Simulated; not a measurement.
# One crystal, many levels of theory: CdF2 (fluorite (111) film, 2 layers)

Aim: the gap of CdF2 (fluorite (111) film, 2 layers) at several levels of theory on one structure, with the time that each takes.

Calculated with an electronic-structure code; density functionals, hybrids and G0W0, plane waves, PAW.

**1. Set-up**

The cell holds 6 atoms: 4 F and 2 Cd. Its edges and angles: a = 3.810 Å, b = 3.810 Å, c = 32.100 Å, α = 90.0°, β = 90.0°, γ = 120.0°. It derives from CdF2. Vacuum lies along c.

The structure was relaxed with LDA (ions only). The runs that relaxed it are not among those shown. The default PAW set here is soft_2. Its files were made with PBE. The Coulomb interaction is cut off across the vacuum.

**2. LDA on the 6×6×1 mesh**

Levels along a band path and on the mesh show where this functional puts the band edges.

This step: DFT, LDA, plane waves, PAW.

input.yaml

```yaml
crystal:
  lattice:
    - [3.809891337, 0.0, 0.0]
    - [-1.9049456685, 3.2994626835, 0.0]
    - [0.0, 0.0, 32.1]
  atoms:
    - { symbol: F, position: [0.6666666667, 0.3333333333, 0.5239736526] }
    - { symbol: Cd, position: [0.0, 0.0, 0.5466191517] }
    - { symbol: F, position: [0.3333333333, 0.6666666667, 0.5690935133] }
    - { symbol: F, position: [0.3333333333, 0.6666666667, 0.4309064867] }
    - { symbol: Cd, position: [0.6666666667, 0.3333333333, 0.4533808483] }
    - { symbol: F, position: [0.0, 0.0, 0.4760263474] }
  periodic: [true, true, false]
kpoints:
  mp_grid: { grid: [6, 6, 1] }
  band_path:
    path:
      - [0, 0, 0]
      - [0.5, 0, 0]
      - [0.3333333333333, 0.3333333333333, 0]
      - [0, 0, 0]
    npoints: 10
hamiltonian:
  xc: lda
scf:
  occupations: { method: fermi_dirac, width: 0.02 }
  n_extra_bands: 6
output:
  eigenvalues: true
  forces: true
  stress: true
  write_density: true
  write_potential: true
  elf: true
  volumetric_format: npy
```

On the command line:

```sh
$ dft run input.yaml --threads 8 --pin off --max-ram 17510MiB --backend cpu --events-out ev --progress --plain --runs-dir out
```

Numbers of over 12 decimals in the logs are rounded to 6 here.

Output:

```text
scf.n_extra_bands = 6 over 34 filled bands (N_el = 68.0): the run solves 40 bands
Engine: dft, aarch64-unknown-linux-gnu
Pseudopotentials: kind: paw
Pseudopotential: F, paw, valence charge 7, recommended cutoff 420 eV (normal), F.paw
Pseudopotential: Cd, paw, valence charge 20, recommended cutoff 420 eV (normal), Cd.paw
Functional definition: SPW92
  exchange = slater_x
  correlation = pw_c
Crystal: 6 atoms, lattice volume = 403.516 Å³
Basis set: ecut = 420 eV, 7871 PW (Γ)
Bands: 40, of which v1, the nominal top of the filled ones, is band 34 counted from 1 (33 counted from 0)
Symmetry: 12 space group operations
Space group: P-3m1 (ITA 164), of the structure as read, at distance tolerance 7.4e-5 Å
k-points: 7 of 36
Non-local potential: F, projectors of the file, l = 0: 2, l = 1: 2, l = 2: 1
Non-local potential: Cd, projectors of the file, l = 0: 3, l = 1: 2, l = 2: 2, l = 3: 1
PAW form: soft (Blöchl's): semilocal exchange-correlation on the pseudo side does not see the compensation charge
PAW frozen core: F, regenerated for the run's functional, and the local potential with it (the file was generated under x = pbe(κ = 0.804, μ = 0.219515), c = pbe(β = 0.066725))
PAW frozen core: Cd, regenerated for the run's functional, and the local potential with it (the file was generated under x = pbe(κ = 0.804, μ = 0.219515), c = pbe(β = 0.066725))
PAW one-centre angular grid: F, 110 points (default); XC on 64 Gauss nodes
PAW one-centre angular grid: Cd, 590 points (default); XC on 64 Gauss nodes
Initial density: superposition of atomic densities (neutral atoms: chi_scale 0, normalization atom), corrected by the library's trained network
Initial wavefunctions: pseudopotential atomic-orbital guess
Functional: x = slater, c = lda
SCF iter   1: F=—  HF=-19411.828245 eV  |F-HF|=—  |Δ(HF+E_count)|=         —  Δρ=9.70e-3  dr2=2.72e-1  ethr=1.77e-3  ⟨swp⟩=13.9  Hψ=1716  notcnv=0  defer=1
preconditioner: auto → Resta (q_TF=auto, 2.028 Å⁻¹)  ε∞=2.0  [insulator: Δε(μ)=2.932 eV  Ē_g=13.640 eV  σ=0.020 eV  W_gap=1.00  n_scr=62 (ndim 8)  ℏωp=13.3 eV  f_vac=0.787  D(μ)=0.00/eV (n_scr^D=0)  ε∞_Penn≈2.0  vacuum switching on, ρ_ref=1.3e-2 e/Å³]
SCF iter   2: F=—  HF=-19411.754811 eV  |F-HF|=—  |Δ(HF+E_count)|=   7.34e-2  Δρ=3.91e-3  dr2=2.68e-2  ethr=4.00e-4  ⟨swp⟩=3.3  Hψ=627  notcnv=0  defer=9
SCF iter   3: F=—  HF=-19411.746603 eV  |F-HF|=—  |Δ(HF+E_count)|=   8.21e-3  Δρ=9.48e-4  dr2=2.21e-3  ethr=3.93e-5  ⟨swp⟩=3.0  Hψ=568  notcnv=0  defer=9
SCF iter   4: F=—  HF=-19411.746188 eV  |F-HF|=—  |Δ(HF+E_count)|=   4.15e-4  Δρ=3.94e-4  dr2=3.36e-4  ethr=3.25e-6  ⟨swp⟩=2.9  Hψ=539  notcnv=0  defer=9
SCF iter   5: F=—  HF=-19411.746162 eV  |F-HF|=—  |Δ(HF+E_count)|=   2.57e-5  Δρ=2.05e-4  dr2=1.05e-4  ethr=4.94e-7  ⟨swp⟩=2.9  Hψ=571  notcnv=0  defer=9
SCF iter   6: F=—  HF=-19411.746143 eV  |F-HF|=—  |Δ(HF+E_count)|=   1.98e-5  Δρ=2.05e-5  dr2=1.04e-6  ethr=1.55e-7  ⟨swp⟩=2.7  Hψ=507  notcnv=0  defer=9
SCF iter   7: F=—  HF=-19411.746321 eV  |F-HF|=—  |Δ(HF+E_count)|=   1.78e-4  Δρ=6.78e-6  dr2=1.34e-7  ethr=1.47e-10  ⟨swp⟩=24.3  Hψ=3011  notcnv=0
SCF iter   8: F=-19411.746321 eV  HF=-19411.746321 eV  |F-HF|=1.17e-9  |Δ(HF+E_count)|=   4.48e-8  Δρ=1.31e-6  dr2=3.79e-9  ethr=1.47e-10  ⟨swp⟩=12.9  Hψ=2194  notcnv=0
SCF 1 converged in 8 iterations: F = -19411.746321 eV  dr2 = 3.79e-9
[...]
NSCF: frozen V_eff on 31 k-points
WARN: The output density's exchange-correlation potential varies sharply where the density is thin. Do not read a vacuum level from v_tot or v_xc, or from such a field of the output density. On a cell that repeats whose density bears no net charge and no dipole along the vacuum's axis use v_es (v_loc + v_h of the components); under efield.dipole_correction with no amplitude use v_es + v_field, which holds any externa [...]
SCF converged after 8 iterations
Free energy (F): -19411.746321 eV
Harris-Foulkes:  -19411.746321 eV  (|F-HF|=1.17e-9)
Internal energy: -19411.746321 eV  (E = F + TS)
E sigma→0 (E₀):  -19411.746321 eV
Fermi energy:    -6.763879 eV
--- Per-component energies (eV) ---
  E_band       = -1960.434749
  E_kinetic    = 1827.093120
  E_local      = -213827.539617  (includes V_loc(G=0)·N_el)
  E_nonlocal   = 391.497573
  E_hartree    = 105924.578020
  E_xc         = -658.284576
  E_vxc        = -840.480051  (∫ρ·V_xc dr)
  E_paw        = -8650.417586  (= ΣΔE_a)
  E_vpaw       = -1360.168676  (= ΣTr[D̂ρ^β])
  E_aug_tail   = 0.008116  (compensation charges beyond the density's cutoff)
  E_ewald      = 95579.332484
  E_core_change = 1.986145  (= ΣΔE_core)
  E_smearing   = -0.000000  (= −TS)
  E_closure    = 0.000000  (closes the sum)
  Σ components = -19411.746321   (vs F -19411.746321, Δ=0.00e0)
--- Forces (eV/Å), atoms counted from 1 ---
  atom   1  F      0.00000000     0.00000000     0.00305614
  atom   2  Cd    -0.00000000    -0.00000000    -0.01089125
  atom   3  F     -0.00000000    -0.00000000     0.00470554
  atom   4  F      0.00000000     0.00000000    -0.00470554
  atom   5  Cd     0.00000000     0.00000000     0.01089125
  atom   6  F     -0.00000000    -0.00000000    -0.00305614
  max |Σ_I F_I| component: 1.39e-17 eV/Å
--- 2D stress c σ (N/m, compression-positive) ---
       -6.284983       0.000000       0.000000
       -0.000000      -6.284983      -0.000000
        0.000000       0.000000       0.000000
  P = ½ c Tr σ = -6.2850 N/m
--- Band table (eV; the first three rows and the last of 7) ---
  k-point 0: bands = [... 30 lower, -8.6794, -8.6794, -8.6362, -8.6362, -5.1793, -3.7752, -0.7248 (-0.7250°), -0.0709 (-0.0992°?), ... 2 higher]
  k-point 1: bands = [... 30 lower, -8.7751, -8.6969, -8.6041, -8.5778, -4.3949, -3.3012, -0.3890 (-0.3892°), 0.2659 (0.2468°), ... 2 higher]
  k-point 2: bands = [... 30 lower, -8.7900, -8.7140, -8.4910, -8.4446, -2.8075, -2.1957, 0.5022 (0.5022°), 1.0319 (1.0309°), ... 2 higher]
  k-point 6: bands = [... 30 lower, -8.7290, -8.6241, -8.6241, -8.5462, -1.3229, -1.3229, 1.8683, 1.9010, ... 2 higher]
  ° read free of the cell's end (the report's vacuum.weakly_bound_levels)
  °? not known for the slab's own: over its row's bound_up_to_ev there, or no deeper under its free states than its continued_xc_part_ev in size
```

Elapsed: 3.3 s, on 8 threads of Arm Neoverse V1, shared host; peak memory 0.92 GiB; 23 s of CPU time.

The column dr2 measures how far the density is from self-consistency, as an energy; F and HF (Harris–Foulkes) agree once it is small.

Numbers from this step:

```yaml
filled_bands: 34
gap: 3.195 eV
valence_top_at: M
conduction_bottom_at: Γ
least_direct_gap: 3.457 eV
cell_height: 32.10 Å
thickness_between_outer_atoms: 4.436 Å
ionisation_potential_top_face: 8.374 eV
electron_affinity_top_face: 5.179 eV
```

Over mesh and path the gap is 3.195 eV, from k = (0.500, 0.000, 0.000) to k = Γ. The least direct gap found is 3.457 eV, at k = Γ. The program's warnings for this run: xc potential rough in thin density.

**3. LDA+SOC on the 6×6×1 mesh**

This run has two-component orbitals with spin-orbit coupling.

This step: DFT, LDA with spin-orbit coupling, plane waves, PAW.

input.yaml, the sections that differ from step 2:

```yaml
kpoints:
  mp_grid: { grid: [6, 6, 1] }
  band_path:
    path: [[0.0, 0.0, 0.0], [0.5, 0.0, 0.0], [0.3333333333, 0.3333333333, 0.0]]
    npoints: 1
scf:
  occupations: { method: fixed }
  n_extra_bands: 12
magnetization:
  noncollinear: true
  spin_orbit: true
# crystal, hamiltonian, output: as in step 2
```

Output:

```text
[...]
non-collinear run that drives no moment, with spin-orbit: no starting moment large enough to seed its density (crystal.atoms[].spin), no starting occupations that ask for one, no magnetisation constraint and no magnetic field, so the semilocal B_xc is pinned to zero
Crystal: 6 atoms, lattice volume = 403.516 Å³
Basis set: ecut = 420 eV, 7871 PW (Γ)
Bands: 80, of which v1, the nominal top of the filled ones, is band 68 counted from 1 (67 counted from 0)
Symmetry: 12 space group operations + 12 with time reversal
[...]
k-points: 7 of 36
Projection manifold: j_resolved (fully-relativistic pseudo-atomic orbitals)
[...]
atom   4  F     -0.00000000     0.00000000    -0.00341798
  atom   5  Cd    -0.00000000     0.00000000     0.01171234
  atom   6  F     -0.00000000    -0.00000000    -0.00266851
  max |Σ_I F_I| component: 1.56e-17 eV/Å
--- 2D stress c σ (N/m, compression-positive) ---
       -6.300105       0.000000       0.000000
        0.000000      -6.300105       0.000000
        0.000000       0.000000       0.000000
  P = ½ c Tr σ = -6.3001 N/m
--- Band table (eV; the first three rows and the last of 7) ---
  k-point 0: bands = [... 64 lower, -8.6108, -8.6108, -8.5804, -8.5804, -5.1798, -5.1798, -3.7775, -3.7775, ... 8 higher]
  k-point 1: bands = [... 64 lower, -8.5826, -8.5826, -8.5644, -8.5644, -4.3960, -4.3960, -3.3035, -3.3035, ... 8 higher]
  k-point 2: bands = [... 64 lower, -8.4827, -8.4827, -8.4380, -8.4380, -2.8093, -2.8093, -2.1979, -2.1979, ... 8 higher]
  k-point 6: bands = [... 64 lower, -8.6115, -8.6115, -8.5433, -8.5433, -1.3271, -1.3271, -1.3211, -1.3211, ... 8 higher]
  ° read free of the cell's end (the report's vacuum.weakly_bound_levels)
[...]
[key lines of the parts left out:]
SCF converged after 9 iterations
Magnetization: |M| = 0.0000 μB,  M = (+0.0000, +0.0000, +0.0000) μB
Free energy (F): -19416.945187 eV
Fermi energy:    -8.369144 eV
```

Elapsed: 14 s, on 8 threads; peak memory 2.3 GiB; 1.8 min of CPU time.

Numbers from this step:

| Property | Result |
| --- | --- |
| gap | 3.189 eV |
| valence top at | M |
| conduction bottom at | Γ |
| least direct gap | 3.401 eV |
| cell height | 32.10 Å |
| thickness between outer atoms | 4.436 Å |
| ionisation potential (top face) | 8.369 eV |
| electron affinity (top face) | 5.180 eV |

Over mesh and listed points the gap is 3.189 eV, from k = (0.500, 0.000, 0.000) to k = Γ. The least direct gap found is 3.401 eV, at k = Γ. LDA+SOC against LDA: 3.189 − 3.195 = −0.006 eV, with the same mesh, set of files (read in its fully relativistic form for the spin-orbit run) and cutoff, and both edges at the same k points. The spin-orbit run sees mesh and listed points alone, so its gap is an upper bound: the coupling can move an edge off these points, and the change over the zone, its sign included where it is small, is not known. The program's warnings for this run: xc potential rough in thin density.

**4. HSE06 on the 6×6×1 mesh**

HSE06 mixes in a quarter of exact exchange at short range.

This step: DFT, HSE06, plane waves, PAW.

Edit input.yaml of step 3 so:

```diff
@@ -19,16 +19,7 @@
 hamiltonian:
-  xc: lda
+  xc: hse06
 scf:
   occupations: { method: fixed }
-  n_extra_bands: 12
-magnetization:
-  noncollinear: true
-  spin_orbit: true
+  n_extra_bands: 6
 output:
   eigenvalues: true
-  forces: true
-  stress: true
-  write_density: true
-  write_potential: true
-  elf: true
-  volumetric_format: npy
```

Output:

```text
[...]
davidson cushion auto → on  (no smearing: the cushion is to keep the highest requested band from converging to the state above it; pin scf.eigensolver.cushion to override)
Crystal: 6 atoms, lattice volume = 403.516 Å³
Basis set: ecut = 420 eV, 7871 PW (Γ)
Bands: 40, of which v1, the nominal top of the filled ones, is band 34 counted from 1 (33 counted from 0)
[... 1 set-up line left out ...]
[...]
k-points: 7 of 36
[...]
k-point 0: bands = [... 30 lower, -9.6778, -9.6778, -9.6312, -9.6312, -3.8660, -2.5856, -0.2083, 0.0711, ... 2 higher]
  k-point 1: bands = [... 30 lower, -9.7594, -9.6793, -9.5840, -9.5456, -3.1072, -2.0886, 0.1622, 0.4456, ... 2 higher]
  k-point 2: bands = [... 30 lower, -9.8370, -9.6935, -9.4524, -9.3901, -1.4555, -0.8822, 1.2418, 1.5013, ... 2 higher]
  k-point 6: bands = [... 30 lower, -9.7944, -9.5790, -9.5759, -9.5759, 0.2131, 0.2131, 3.0986, 3.0986, ... 2 higher]
  the weakly bound empty levels are not read free of the cell's end (exact_exchange)
[key lines of the parts left out:]
Free energy (F): -19750.586450 eV
Fermi energy:    -9.314490 eV
```

The job ended after 52 s (8 threads; peak memory 6 GiB; 6.2 min of CPU time).

This step gave:

| Item | Value |
| --- | --- |
| gap | 5.449 eV |
| valence top at | M |
| conduction bottom at | Γ |
| least direct gap | 5.765 eV |
| ionisation potential (top face) | 9.314 eV |
| electron affinity (top face) | 3.866 eV |
| exact-exchange fraction | 0.25 |

Over mesh and listed points the gap is 5.449 eV, from k = (0.500, 0.000, 0.000) to k = Γ. The least direct gap found is 5.765 eV, at k = Γ. HSE06 against LDA: 5.449 − 3.195 = +2.254 eV, with the same mesh, files and cutoff, and both edges at the same k points.

**5. G0W0@LDA, 6×6×1 mesh, 480 empty bands, screening to 65 eV**

G0W0 replaces the xc potential by a self-energy built once from the orbitals of the start. Levels are corrected in the window of bands that the input names, at points of the mesh.

This step: G0W0 on LDA, plane waves, PAW.

Edit input.yaml of step 4 so:

```diff
@@ -15,11 +15,12 @@
   mp_grid: { grid: [6, 6, 1] }
-  band_path:
-    path: [[0.0, 0.0, 0.0], [0.5, 0.0, 0.0], [0.3333333333, 0.3333333333, 0.0]]
-    npoints: 1
 hamiltonian:
-  xc: hse06
+  xc: lda
 scf:
   occupations: { method: fixed }
-  n_extra_bands: 6
-output:
-  eigenvalues: true
+  convergence: { dr2_threshold: 1.0e-10 }
+gw:
+  n_empty_bands: 480
+  ecut_chi: 65.0
+  qp_bands: [v2, c2]
+  qp_kpoints: band_edges
+  screening: { model: contour_deformation }
```

Output:

```text
[...]
Crystal: 6 atoms, lattice volume = 403.516 Å³
Basis set: ecut = 420 eV, 7871 PW (Γ)
Bands: 41, of which v1, the nominal top of the filled ones, is band 34 counted from 1 (33 counted from 0)
[... 1 set-up line left out ...]
[...]
k-points: 7 of 36
[...]
5    36     -1.5447   -10.9147    -3.4432   -16.5638  0.8250     0.7588     0.6612  root
     6    33     -8.6241   -32.8638     5.5404   -25.7028  0.7657   -10.2993   -10.2447  root
     6    34     -8.5461   -32.2808     5.8925   -24.6533  0.7537   -10.3539   -10.2812  root
     6    35     -1.3228   -11.5968    -3.5764   -17.4602  0.8196     1.0764     0.9641  root ?
     6    36     -1.3228   -11.5968    -3.5764   -17.4602  0.8196     1.0764     0.9641  root ?
[key lines of the parts left out:]
SCF converged after 10 iterations
Free energy (F): -19411.746321 eV
Fermi energy:    -8.374481 eV
```

Run time: 2.6 min. Hardware: 8 threads; peak memory 5.2 GiB; 20 min of CPU time.

This step gave:

- bands summed: 514
- plane waves in the screening matrix: 517
- G0W0 gap over the corrected points: 6.546 eV
- k of the valence top: 0, -0.5, 0
- k of the conduction bottom: 0, 0, 0
- starting gap on the mesh: 3.195 eV
- Z at the valence top: 0.7691
- Z at the conduction bottom: 0.8617
- least direct G0W0 gap over the corrected points: 6.926 eV

Over all 7 irreducible mesh points the G0W0 gap is 6.546 eV, from k = (0.000, -0.500, 0.000) to k = Γ. The LDA gap of this run on the mesh is 3.195 eV. The two states that bound the G0W0 gap lie that far apart at the start, so the correction of the gap is 6.546 − 3.195 = +3.351 eV. The program's warnings for this run: eigensolver not converged. The program marks 3 of the 28 corrected levels as in doubt (energies apart), neither edge state among them.

**6. All levels together**

Each gap is the least one over the points named; times are wall times on shared hosts, not benchmarks. A G0W0 time includes the run's own self-consistent start. Runs with listed points see these and the mesh alone, so an edge that moves elsewhere is missed. Rows marked * are further runs, not shown as steps, whose inputs differ from the G0W0 step on the same start in the columns given; solver thresholds can differ too. Symmetry makes (0.500, 0.000, 0.000) and (0.000, -0.500, 0.000) one point.

| level | mesh | files, cutoff | bands summed, screening | points | gap (eV) | valence top | conduction bottom | least direct gap (eV) | time |
| --- | --- | --- | --- | --- | --- | --- | --- | --- | --- |
| LDA | 6×6×1 | soft_2 PAW, 420 eV | - | mesh and path | 3.195 | (0.500, 0.000, 0.000) | Γ | 3.457 | 3.3 s |
| LDA+SOC | 6×6×1 | soft_2 PAW, 420 eV | - | mesh and listed points | 3.189 | (0.500, 0.000, 0.000) | Γ | 3.401 | 14 s |
| HSE06 | 6×6×1 | soft_2 PAW, 420 eV | - | mesh and listed points | 5.449 | (0.500, 0.000, 0.000) | Γ | 5.765 | 52 s |
| G0W0@LDA* | 6×6×1 | soft_2 PAW, 420 eV | 231, 36 eV | all 7 irreducible mesh points | 7.179 | (0.000, -0.500, 0.000) | Γ | 7.499 | 36 s |
| G0W0@LDA | 6×6×1 | soft_2 PAW, 420 eV | 514, 65 eV | all 7 irreducible mesh points | 6.546 | (0.000, -0.500, 0.000) | Γ | 6.926 | 2.6 min |

**7. Results**

```
LDA, over mesh and path                                         : 3.195 eV
LDA+SOC, over mesh and listed points                            : 3.189 eV
HSE06, over mesh and listed points                              : 5.449 eV
G0W0@LDA (514 bands, 6×6×1), over all 7 irreducible mesh points : 6.546 eV
known limits                                                    : finite bands, screening cutoff and k mesh; no spin-orbit coupling in G0W0; d shells not analysed; screening cutoff under 40 eV in some runs
```

**Reading.** The rows run from 3.189 eV (LDA+SOC) to 7.179 eV (G0W0@LDA (231 bands, 6×6×1)). They differ in bands and screening cutoff of G0W0 and the points over which the gap was sought as well as in level, so only pairs that share these are like for like. LDA+SOC against LDA: 3.189 − 3.195 = −0.006 eV, with the same mesh, set of files (read in its fully relativistic form for the spin-orbit run) and cutoff, and both edges at the same k points. The spin-orbit run sees mesh and listed points alone, so its gap is an upper bound: the coupling can move an edge off these points, and the change over the zone, its sign included where it is small, is not known. HSE06 against LDA: 5.449 − 3.195 = +2.254 eV, with the same mesh, files and cutoff, and both edges at the same k points. G0W0@LDA (514 bands, 6×6×1) moves the gap of its own start on the mesh by 6.546 − 3.195 = +3.351 eV, between the same two levels. Both edges that LDA shows over mesh and path lie at k points where levels were corrected. Levels at other points were not corrected, so a lower G0W0 gap elsewhere in the zone is not ruled out. What spin-orbit coupling does to the G0W0 levels was not computed, so no sum with the G0W0 gap is formed. For G0W0@LDA: from 231 bands and 36 eV to 514 bands and 65 eV the gap moves by 6.546 − 7.179 = −0.633 eV; bands and screening cutoff rise together, so their parts are not told apart. Two runs can't test a law of convergence, so the limit is not known. For G0W0@LDA (514 bands, 6×6×1): the program's warnings for this run: eigensolver not converged. The program marks 3 of the 28 corrected levels as in doubt (energies apart), neither edge state among them. The G0W0 runs are scalar-relativistic. One-shot GW is known to converge slowly in bands for compounds with shallow d shells. The cell holds Cd; the filling of the d shell and its place against the gap were not analysed here. No pair of G0W0 runs that differ in the mesh alone is shown (6×6×1 is a supercell whose nearest images lie 23 Å apart), so the error from the mesh is not known here. G0W0 is shown with one set of atomic data (soft_2 PAW), so the error from the files is not known here. A screening cutoff under 40 eV is crude: G0W0@LDA with 231 bands at 36 eV.

[Paths, hosts, dates, memory and timing lines, banners, echoed tables and standing remarks are left out of the program output.]

[Logs are printed without paths, hosts, clocks, repeated set-up lines and the standing remarks that a program may print on its own settings, such as how far it seeks lower states.]

[Runs of the session that timed out or met a known fault of the program may be left out.]

[Cells called generated may have been cut or substituted from an entry of the Crystallography Open Database or the Materials Project.]

[Hosts, paths, dates, database ids (printed as entryN), source tags and the programs' standing remarks are cut or masked in the printed files.]
